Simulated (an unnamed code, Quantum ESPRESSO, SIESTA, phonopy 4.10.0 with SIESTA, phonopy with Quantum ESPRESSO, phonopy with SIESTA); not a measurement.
# KSrH3 (Pm-3m): what a setting does to phonons from forces, part 2 of 3

Which setting is enough for the force constants of KSrH3 (Pm-3m)?

Quantum ESPRESSO 7.5; DFT LDA, plane waves, GBRV ultrasoft pseudopotentials (first level; the others are named where they enter).

So far, highest optical zone-centre mode (no LO-TO term) (cm⁻¹): step 5 (from forces to phonons, Quantum ESPRESSO LDA (own cell)) 1221.

The structure was built from a prototype and need not be the compound's stable phase.

### Step 7. Force constants by phonopy, k mesh 8×8×8

Level of this step: DFT LDA, numerical atomic orbitals (DZP), PseudoDojo norm-conserving pseudopotentials converted to PSML (phonopy 4.10.0 with SIESTA).

The input, phonons.py:

```python
import numpy as np
import phonopy

ph = phonopy.load('phonopy_disp.yaml', produce_fc=False, is_nac=False)
f = np.load('forces.npy')
ph.forces = f - f.mean(axis=1, keepdims=True)
ph.produce_force_constants()
ph.symmetrize_force_constants()
ph.run_qpoints([[0, 0, 0]])
print('THz', np.round(ph.qpoints.frequencies[0], 3))
ph.set_irreps([0, 0, 0], degeneracy_tolerance=0.05)
ph.show_irreps()
```

Run with:

```sh
python phonons.py
```

Log:

```text
THz [-2.158 -2.158 -2.158 -0.    -0.     0.     1.877  1.877  1.877  9.057
  9.057  9.057 44.936 44.936 44.936]

-------------------------------
  Irreducible representations
-------------------------------
q-point: [0. 0. 0.]
Point group: m-3m
Point group at q-point: m-3m

Original rotation matrices:

     1         2         3         4         5         6
 --------  --------  --------  --------  --------  --------
  1  0  0  -1  0  0   0 -1  0   0  1  0  -1  0  0   1  0  0
  0  1  0   0 -1  0   1  0  0  -1  0  0   0 -1  0   0  1  0
  0  0  1   0  0 -1   0  0  1   0  0 -1   0  0  1   0  0 -1

     7         8         9        10        11        12
 --------  --------  --------  --------  --------  --------
[...]
13        14        15        16        17        18
 --------  --------  --------  --------  --------  --------
[...]
37        38        39        40        41        42
[...]
43        44        45        46        47        48
[...]
Transformation matrix:

 1.000  0.000  0.000
 0.000  1.000  0.000
[...]
C2        sgd       C3        S6        C4        S4
[...]
C3        S6        C2        sgd       C3        S6
[...]
C4        S4        C3        S6        C4        S4
[...]
C3        S6        C2        sgd       C3        S6
 --------  --------  --------  --------  --------  --------
[...]
C2        sgd       C3        S6        C4        S4
 --------  --------  --------  --------  --------  --------
[...]
0  0 -1   0  0  1   0  0 -1   0  0  1   0  0 -1   0  0  1
  0 -1  0   0  1  0  -1  0  0   1  0  0   0  1  0   0 -1  0

Character table:

  1 (  -2.158): T1u
    ( 3,   0.0) ( 3, 180.0) ( 1,   0.0) ( 1, 180.0) ( 1, 180.0) ( 1,   0.0)
    ( 1,   0.0) ( 1, 180.0) ( 1, 180.0) ( 1,   0.0) ( 1, 180.0) ( 1,   0.0)
    ( 1, 180.0) ( 1,   0.0) ( 1, 180.0) ( 1,   0.0) ( 0,   0.0) ( 0,   0.0)
[...]
4 (  -0.000): T1u
[...]
7 (   1.877): T2u
[...]
10 (   9.057): T1u
[...]
13 (  44.936): T1u
[...]
( 0,   0.0) ( 0,   0.0) ( 1, 180.0) ( 1,   0.0) ( 0,   0.0) ( 0,   0.0)
    ( 1, 180.0) ( 1,   0.0) ( 0,   0.0) ( 0,   0.0) ( 1,   0.0) ( 1, 180.0)
```

The highest optical mode goes from 1221 cm⁻¹ in the first run to 1499 cm⁻¹ in the same cell.

### Step 8. The two compared: Quantum ESPRESSO LDA GBRV ultrasoft 40 (own cell) and SIESTA LDA DZP, k 8x8x8

Both runs label their modes, so like is set beside like.

Numbers from this step:

* root-mean-square difference: 220.2 cm⁻¹
* largest difference: 306.6 cm⁻¹

Optical modes, paired by symmetry label. Frequencies side by side, by row:

```csv
q (reciprocal lattice),mode,Quantum ESPRESSO LDA GBRV ultrasoft 40 (own cell) (cm⁻¹),"SIESTA LDA DZP, k 8x8x8 (cm⁻¹)"
0 0 0,1,-244,62.61
0 0 0,2,-244,62.61
0 0 0,3,-244,62.61
0 0 0,4,-157.1,-71.99
0 0 0,5,-157.1,-71.99
0 0 0,6,-157.1,-71.99
0 0 0,10,178.4,302.1
0 0 0,11,178.4,302.1
0 0 0,12,178.4,302.1
0 0 0,13,1221,1499
0 0 0,14,1221,1499
0 0 0,15,1221,1499
```

The largest difference on the solved modes is 306.6 cm⁻¹, 25 % of the first level's highest frequency, on a mode that goes from 244i to 63 cm⁻¹.

### Step 9. Displaced cells, k mesh 2×2×2

The input, forces.py:

```python
import os
import numpy as np
from ase.io import read, write
from ase.units import Rydberg
from ase.calculators.siesta import Siesta
from ase.calculators.siesta.parameters import Species
from glob import glob

def calculator(label):
    return Siesta(label='siesta', directory=label, command='mpirun -n 4 siesta < PREFIX.fdf > PREFIX.out', xc='PW92', basis_set='DZP',
                  energy_shift=0.02 * Rydberg, mesh_cutoff=800 * Rydberg, spin='non-polarized', pseudo_path=os.path.abspath('pseudo'), symlink_pseudos=True,
                  species=[Species(symbol=e, basis_set='DZP', pseudopotential=e + '.psml') for e in ['K', 'Sr', 'H']],
                  fdf_arguments={'kgrid.MonkhorstPack': ['2 0 0 0.0', '0 2 0 0.0', '0 0 2 0.0'], 'SCF.DM.Tolerance': 1e-6, 'MaxSCFIterations': 200, 'SCF.MustConverge': True,
                                 'ElectronicTemperature': '0.01 eV', 'SCF.Mixer.Weight': 0.2, 'SCF.Mixer.History': 8, 'Diag.ParallelOverK': True,
                                 'Grid.CellSampling': ['0.5 0.5 0.0', '0.5 0.0 0.5', '0.0 0.5 0.5']})

forces = []
for name in sorted(glob('POSCAR-*')):
    atoms = read(name, format='vasp')
    atoms.calc = calculator(name.replace('POSCAR', 'disp'))
    forces.append(atoms.get_forces())
    print(name, 'energy', round(atoms.get_potential_energy(), 6), 'eV  largest force', round(float(abs(forces[-1]).max()), 5), 'eV/A', flush=True)
np.save('forces.npy', np.array(forces))
```

The input, POSCAR:

```
K  Sr H 
 1.0000000000000000
     4.6476237999999999    0.0000000000000000    0.0000000000000000
     0.0000000000000000    4.6476237999999999    0.0000000000000000
     0.0000000000000000    0.0000000000000000    4.6476237999999999
 K   Sr  H  
   1   1   3
Direct
  0.0000000000000000  0.0000000000000000  0.0000000000000000
  0.5000000000000000  0.5000000000000000  0.5000000000000000
  0.5000000000000000  0.5000000000000000  0.0000000000000000
  0.5000000000000000  0.0000000000000000  0.5000000000000000
  0.0000000000000000  0.5000000000000000  0.5000000000000000
```

The input, displace.py:

```python
import phonopy
from phonopy.interface.calculator import read_crystal_structure, write_supercells_with_displacements

cell, info = read_crystal_structure('POSCAR', interface_mode='vasp')
ph = phonopy.Phonopy(cell, supercell_matrix=[1, 1, 1], primitive_matrix='P')
ph.generate_displacements(distance=0.02)
write_supercells_with_displacements('vasp', ph.supercell, ph.supercells_with_displacements)
ph.save('phonopy_disp.yaml')
print(len(ph.supercells_with_displacements), 'displaced supercells of', len(ph.supercell), 'atoms')
```

Run with:

```sh
python displace.py
python forces.py
```

Log:

```text
POSCAR-001 energy -1791.37206 eV  largest force 0.01686 eV/A
POSCAR-002 energy -1791.370294 eV  largest force 0.18103 eV/A
POSCAR-003 energy -1791.371277 eV  largest force 0.11727 eV/A
```

The largest force components lie between 0.017 and 0.18 eV/Å.

### Step 10. Force constants by phonopy, k mesh 2×2×2

phonons.py is that of step 7.

Run with:

```sh
python phonons.py
```

Log:

```text
THz [-5.769 -5.769 -5.769 -3.127 -3.127 -3.127 -0.     0.     0.     7.183
  7.183  7.183 45.098 45.098 45.098]

-------------------------------
  Irreducible representations
-------------------------------
q-point: [0. 0. 0.]
Point group: m-3m
Point group at q-point: m-3m

Original rotation matrices:

     1         2         3         4         5         6
 --------  --------  --------  --------  --------  --------
  1  0  0  -1  0  0   0 -1  0   0  1  0  -1  0  0   1  0  0
  0  1  0   0 -1  0   1  0  0  -1  0  0   0 -1  0   0  1  0
  0  0  1   0  0 -1   0  0  1   0  0 -1   0  0  1   0  0 -1

     7         8         9        10        11        12
 --------  --------  --------  --------  --------  --------
[...]
13        14        15        16        17        18
 --------  --------  --------  --------  --------  --------
[...]
37        38        39        40        41        42
[...]
43        44        45        46        47        48
[...]
Transformation matrix:

 1.000  0.000  0.000
 0.000  1.000  0.000
[...]
C2        sgd       C3        S6        C4        S4
[...]
C3        S6        C2        sgd       C3        S6
[...]
C4        S4        C3        S6        C4        S4
[...]
C3        S6        C2        sgd       C3        S6
 --------  --------  --------  --------  --------  --------
[...]
C2        sgd       C3        S6        C4        S4
 --------  --------  --------  --------  --------  --------
[...]
0  0 -1   0  0  1   0  0 -1   0  0  1   0  0 -1   0  0  1
  0 -1  0   0  1  0  -1  0  0   1  0  0   0  1  0   0 -1  0

Character table:

  1 (  -5.769): T2u
    ( 3,   0.0) ( 3, 180.0) ( 1, 180.0) ( 1,   0.0) ( 1, 180.0) ( 1,   0.0)
    ( 1, 180.0) ( 1,   0.0) ( 1, 180.0) ( 1,   0.0) ( 1,   0.0) ( 1, 180.0)
    ( 1, 180.0) ( 1,   0.0) ( 1,   0.0) ( 1, 180.0) ( 0,   0.0) ( 0,   0.0)
[...]
4 (  -3.127): T1u
[...]
7 (  -0.000): T1u
[...]
10 (   7.183): T1u
[...]
13 (  45.098): T1u
[...]
( 0,   0.0) ( 0,   0.0) ( 1, 180.0) ( 1,   0.0) ( 0,   0.0) ( 0,   0.0)
    ( 1, 180.0) ( 1,   0.0) ( 0,   0.0) ( 0,   0.0) ( 1,   0.0) ( 1, 180.0)
```

The highest optical mode goes from 1221 cm⁻¹ in the first run to 1504 cm⁻¹ in the same cell.

### Step 11. The two compared: Quantum ESPRESSO LDA GBRV ultrasoft 40 (own cell) and SIESTA LDA DZP, k 2x2x2

Numbers from this step:

* root-mean-square difference: 149.7 cm⁻¹
* largest difference: 283.6 cm⁻¹

Optical modes, paired by symmetry label. Frequencies side by side, by row:

```csv
q (reciprocal lattice),mode,Quantum ESPRESSO LDA GBRV ultrasoft 40 (own cell) (cm⁻¹),"SIESTA LDA DZP, k 2x2x2 (cm⁻¹)"
0 0 0,1,-244,-192.4
0 0 0,2,-244,-192.4
0 0 0,3,-244,-192.4
0 0 0,4,-157.1,-104.3
0 0 0,5,-157.1,-104.3
0 0 0,6,-157.1,-104.3
0 0 0,10,178.4,239.6
0 0 0,11,178.4,239.6
0 0 0,12,178.4,239.6
0 0 0,13,1221,1504
0 0 0,14,1221,1504
0 0 0,15,1221,1504
```

The largest difference on the solved modes is 283.6 cm⁻¹, 23 % of the first level's highest frequency, on a mode that goes from 1221 to 1504 cm⁻¹.

### Step 12. Displaced cells, k mesh 3×3×3

Edit forces.py of step 9 so:

```diff
@@ -12,3 +12,3 @@
                   species=[Species(symbol=e, basis_set='DZP', pseudopotential=e + '.psml') for e in ['K', 'Sr', 'H']],
-                  fdf_arguments={'kgrid.MonkhorstPack': ['2 0 0 0.0', '0 2 0 0.0', '0 0 2 0.0'], 'SCF.DM.Tolerance': 1e-6, 'MaxSCFIterations': 200, 'SCF.MustConverge': True,
+                  fdf_arguments={'kgrid.MonkhorstPack': ['3 0 0 0.0', '0 3 0 0.0', '0 0 3 0.0'], 'SCF.DM.Tolerance': 1e-6, 'MaxSCFIterations': 200, 'SCF.MustConverge': True,
                                  'ElectronicTemperature': '0.01 eV', 'SCF.Mixer.Weight': 0.2, 'SCF.Mixer.History': 8, 'Diag.ParallelOverK': True,
```

POSCAR is that of step 9.

displace.py is that of step 9.

Run with:

```sh
python displace.py
python forces.py
```

Log:

```text
POSCAR-001 energy -1791.419077 eV  largest force 0.02107 eV/A
POSCAR-002 energy -1791.417285 eV  largest force 0.1874 eV/A
POSCAR-003 energy -1791.418323 eV  largest force 0.11636 eV/A
```

The largest force components lie between 0.021 and 0.19 eV/Å.

### Step 13. From forces to phonons, k mesh 3×3×3

phonons.py is that of step 10.

Run with:

```sh
python phonons.py
```

Log:

```text
THz [-2.158 -2.158 -2.158 -0.    -0.     0.     1.603  1.603  1.603  9.185
  9.185  9.185 44.932 44.932 44.932]

-------------------------------
  Irreducible representations
-------------------------------
q-point: [0. 0. 0.]
Point group: m-3m
Point group at q-point: m-3m

Original rotation matrices:

     1         2         3         4         5         6
 --------  --------  --------  --------  --------  --------
  1  0  0  -1  0  0   0 -1  0   0  1  0  -1  0  0   1  0  0
  0  1  0   0 -1  0   1  0  0  -1  0  0   0 -1  0   0  1  0
  0  0  1   0  0 -1   0  0  1   0  0 -1   0  0  1   0  0 -1

     7         8         9        10        11        12
 --------  --------  --------  --------  --------  --------
[...]
13        14        15        16        17        18
 --------  --------  --------  --------  --------  --------
[...]
37        38        39        40        41        42
[...]
43        44        45        46        47        48
[...]
Transformation matrix:

 1.000  0.000  0.000
 0.000  1.000  0.000
[...]
C2        sgd       C3        S6        C4        S4
[...]
C3        S6        C2        sgd       C3        S6
[...]
C4        S4        C3        S6        C4        S4
[...]
C3        S6        C2        sgd       C3        S6
 --------  --------  --------  --------  --------  --------
[...]
C2        sgd       C3        S6        C4        S4
 --------  --------  --------  --------  --------  --------
[...]
0  0 -1   0  0  1   0  0 -1   0  0  1   0  0 -1   0  0  1
  0 -1  0   0  1  0  -1  0  0   1  0  0   0  1  0   0 -1  0

Character table:

  1 (  -2.158): T1u
    ( 3,   0.0) ( 3, 180.0) ( 1,   0.0) ( 1, 180.0) ( 1, 180.0) ( 1,   0.0)
    ( 1,   0.0) ( 1, 180.0) ( 1, 180.0) ( 1,   0.0) ( 1, 180.0) ( 1,   0.0)
    ( 1, 180.0) ( 1,   0.0) ( 1, 180.0) ( 1,   0.0) ( 0,   0.0) ( 0,   0.0)
[...]
4 (   0.000): T1u
[...]
7 (   1.603): T2u
[...]
10 (   9.185): T1u
[...]
13 (  44.932): T1u
[...]
( 0,   0.0) ( 0,   0.0) ( 1, 180.0) ( 1,   0.0) ( 0,   0.0) ( 0,   0.0)
    ( 1, 180.0) ( 1,   0.0) ( 0,   0.0) ( 0,   0.0) ( 1,   0.0) ( 1, 180.0)
```

The highest optical mode goes from 1221 cm⁻¹ in the first run to 1499 cm⁻¹ in the same cell.

### Step 14. The two compared: Quantum ESPRESSO LDA GBRV ultrasoft 40 (own cell) and SIESTA LDA DZP, k 3x3x3

Numbers from this step:

- root-mean-square difference: 217.6 cm⁻¹
- largest difference: 297.5 cm⁻¹

Optical modes, paired by symmetry label. Frequencies side by side, by row:

```csv
q (reciprocal lattice),mode,Quantum ESPRESSO LDA GBRV ultrasoft 40 (own cell) (cm⁻¹),"SIESTA LDA DZP, k 3x3x3 (cm⁻¹)"
0 0 0,1,-244,53.46
0 0 0,2,-244,53.46
0 0 0,3,-244,53.46
0 0 0,4,-157.1,-71.99
0 0 0,5,-157.1,-71.99
0 0 0,6,-157.1,-71.99
0 0 0,10,178.4,306.4
0 0 0,11,178.4,306.4
0 0 0,12,178.4,306.4
0 0 0,13,1221,1499
0 0 0,14,1221,1499
0 0 0,15,1221,1499
```

The largest difference on the solved modes is 297.5 cm⁻¹, 24 % of the first level's highest frequency, on a mode that goes from 244i to 53 cm⁻¹.

### Step 15. Forces on displaced atoms, k mesh 4×4×4

Edit forces.py of step 12 so:

```diff
@@ -12,3 +12,3 @@
                   species=[Species(symbol=e, basis_set='DZP', pseudopotential=e + '.psml') for e in ['K', 'Sr', 'H']],
-                  fdf_arguments={'kgrid.MonkhorstPack': ['3 0 0 0.0', '0 3 0 0.0', '0 0 3 0.0'], 'SCF.DM.Tolerance': 1e-6, 'MaxSCFIterations': 200, 'SCF.MustConverge': True,
+                  fdf_arguments={'kgrid.MonkhorstPack': ['4 0 0 0.0', '0 4 0 0.0', '0 0 4 0.0'], 'SCF.DM.Tolerance': 1e-6, 'MaxSCFIterations': 200, 'SCF.MustConverge': True,
                                  'ElectronicTemperature': '0.01 eV', 'SCF.Mixer.Weight': 0.2, 'SCF.Mixer.History': 8, 'Diag.ParallelOverK': True,
```

POSCAR is that of step 12.

displace.py is that of step 12.

Run with:

```sh
python displace.py
python forces.py
```

Log:

```text
POSCAR-001 energy -1791.428 eV  largest force 0.02189 eV/A
POSCAR-002 energy -1791.426208 eV  largest force 0.18835 eV/A
POSCAR-003 energy -1791.427257 eV  largest force 0.11643 eV/A
```

The largest force components lie between 0.022 and 0.19 eV/Å.

### Step 16. Force constants by phonopy, k mesh 4×4×4

phonons.py is that of step 13.

Run with:

```sh
python phonons.py
```

Log:

```text
THz [-2.143 -2.143 -2.143 -0.    -0.     0.     1.953  1.953  1.953  9.093
  9.093  9.093 44.942 44.942 44.942]

-------------------------------
  Irreducible representations
-------------------------------
q-point: [0. 0. 0.]
Point group: m-3m
Point group at q-point: m-3m

Original rotation matrices:

     1         2         3         4         5         6
 --------  --------  --------  --------  --------  --------
  1  0  0  -1  0  0   0 -1  0   0  1  0  -1  0  0   1  0  0
  0  1  0   0 -1  0   1  0  0  -1  0  0   0 -1  0   0  1  0
  0  0  1   0  0 -1   0  0  1   0  0 -1   0  0  1   0  0 -1

     7         8         9        10        11        12
 --------  --------  --------  --------  --------  --------
[...]
13        14        15        16        17        18
 --------  --------  --------  --------  --------  --------
[...]
37        38        39        40        41        42
[...]
43        44        45        46        47        48
[...]
Transformation matrix:

 1.000  0.000  0.000
 0.000  1.000  0.000
[...]
C2        sgd       C3        S6        C4        S4
[...]
C3        S6        C2        sgd       C3        S6
[...]
C4        S4        C3        S6        C4        S4
[...]
C3        S6        C2        sgd       C3        S6
 --------  --------  --------  --------  --------  --------
[...]
C2        sgd       C3        S6        C4        S4
 --------  --------  --------  --------  --------  --------
[...]
0  0 -1   0  0  1   0  0 -1   0  0  1   0  0 -1   0  0  1
  0 -1  0   0  1  0  -1  0  0   1  0  0   0  1  0   0 -1  0

Character table:

  1 (  -2.143): T1u
    ( 3,   0.0) ( 3, 180.0) ( 1,   0.0) ( 1, 180.0) ( 1, 180.0) ( 1,   0.0)
    ( 1,   0.0) ( 1, 180.0) ( 1, 180.0) ( 1,   0.0) ( 1, 180.0) ( 1,   0.0)
    ( 1, 180.0) ( 1,   0.0) ( 1, 180.0) ( 1,   0.0) ( 0,   0.0) ( 0,   0.0)
[...]
4 (  -0.000): T1u
[...]
7 (   1.953): T2u
[...]
10 (   9.093): T1u
[...]
13 (  44.942): T1u
[...]
( 0,   0.0) ( 0,   0.0) ( 1, 180.0) ( 1,   0.0) ( 0,   0.0) ( 0,   0.0)
    ( 1, 180.0) ( 1,   0.0) ( 0,   0.0) ( 0,   0.0) ( 1,   0.0) ( 1, 180.0)
```

The highest optical mode goes from 1221 cm⁻¹ in the first run to 1499 cm⁻¹ in the same cell.

### Step 17. The two compared: Quantum ESPRESSO LDA GBRV ultrasoft 40 (own cell) and SIESTA LDA DZP, k 4x4x4

Worked out from the results:

* root-mean-square difference: 221.3 cm⁻¹
* largest difference: 309.1 cm⁻¹

Optical modes, paired by symmetry label. Frequencies side by side, by row:

```csv
q (reciprocal lattice),mode,Quantum ESPRESSO LDA GBRV ultrasoft 40 (own cell) (cm⁻¹),"SIESTA LDA DZP, k 4x4x4 (cm⁻¹)"
0 0 0,1,-244,65.14
0 0 0,2,-244,65.14
0 0 0,3,-244,65.14
0 0 0,4,-157.1,-71.48
0 0 0,5,-157.1,-71.48
0 0 0,6,-157.1,-71.48
0 0 0,10,178.4,303.3
0 0 0,11,178.4,303.3
0 0 0,12,178.4,303.3
0 0 0,13,1221,1499
0 0 0,14,1221,1499
0 0 0,15,1221,1499
```

The largest difference on the solved modes is 309.1 cm⁻¹, 25 % of the first level's highest frequency, on a mode that goes from 244i to 65 cm⁻¹.

(Part 2 of 3 ends here.)

[Host names and launcher messages were left out of these logs when they were recorded.]

[Logs are printed without paths, hosts, clocks, repeated set-up lines and the standing remarks that a program may print on its own settings, such as how far it seeks lower states.]

[Hosts, paths, dates, database ids (printed as entryN), source tags and the programs' standing remarks are cut or masked in the printed files.]
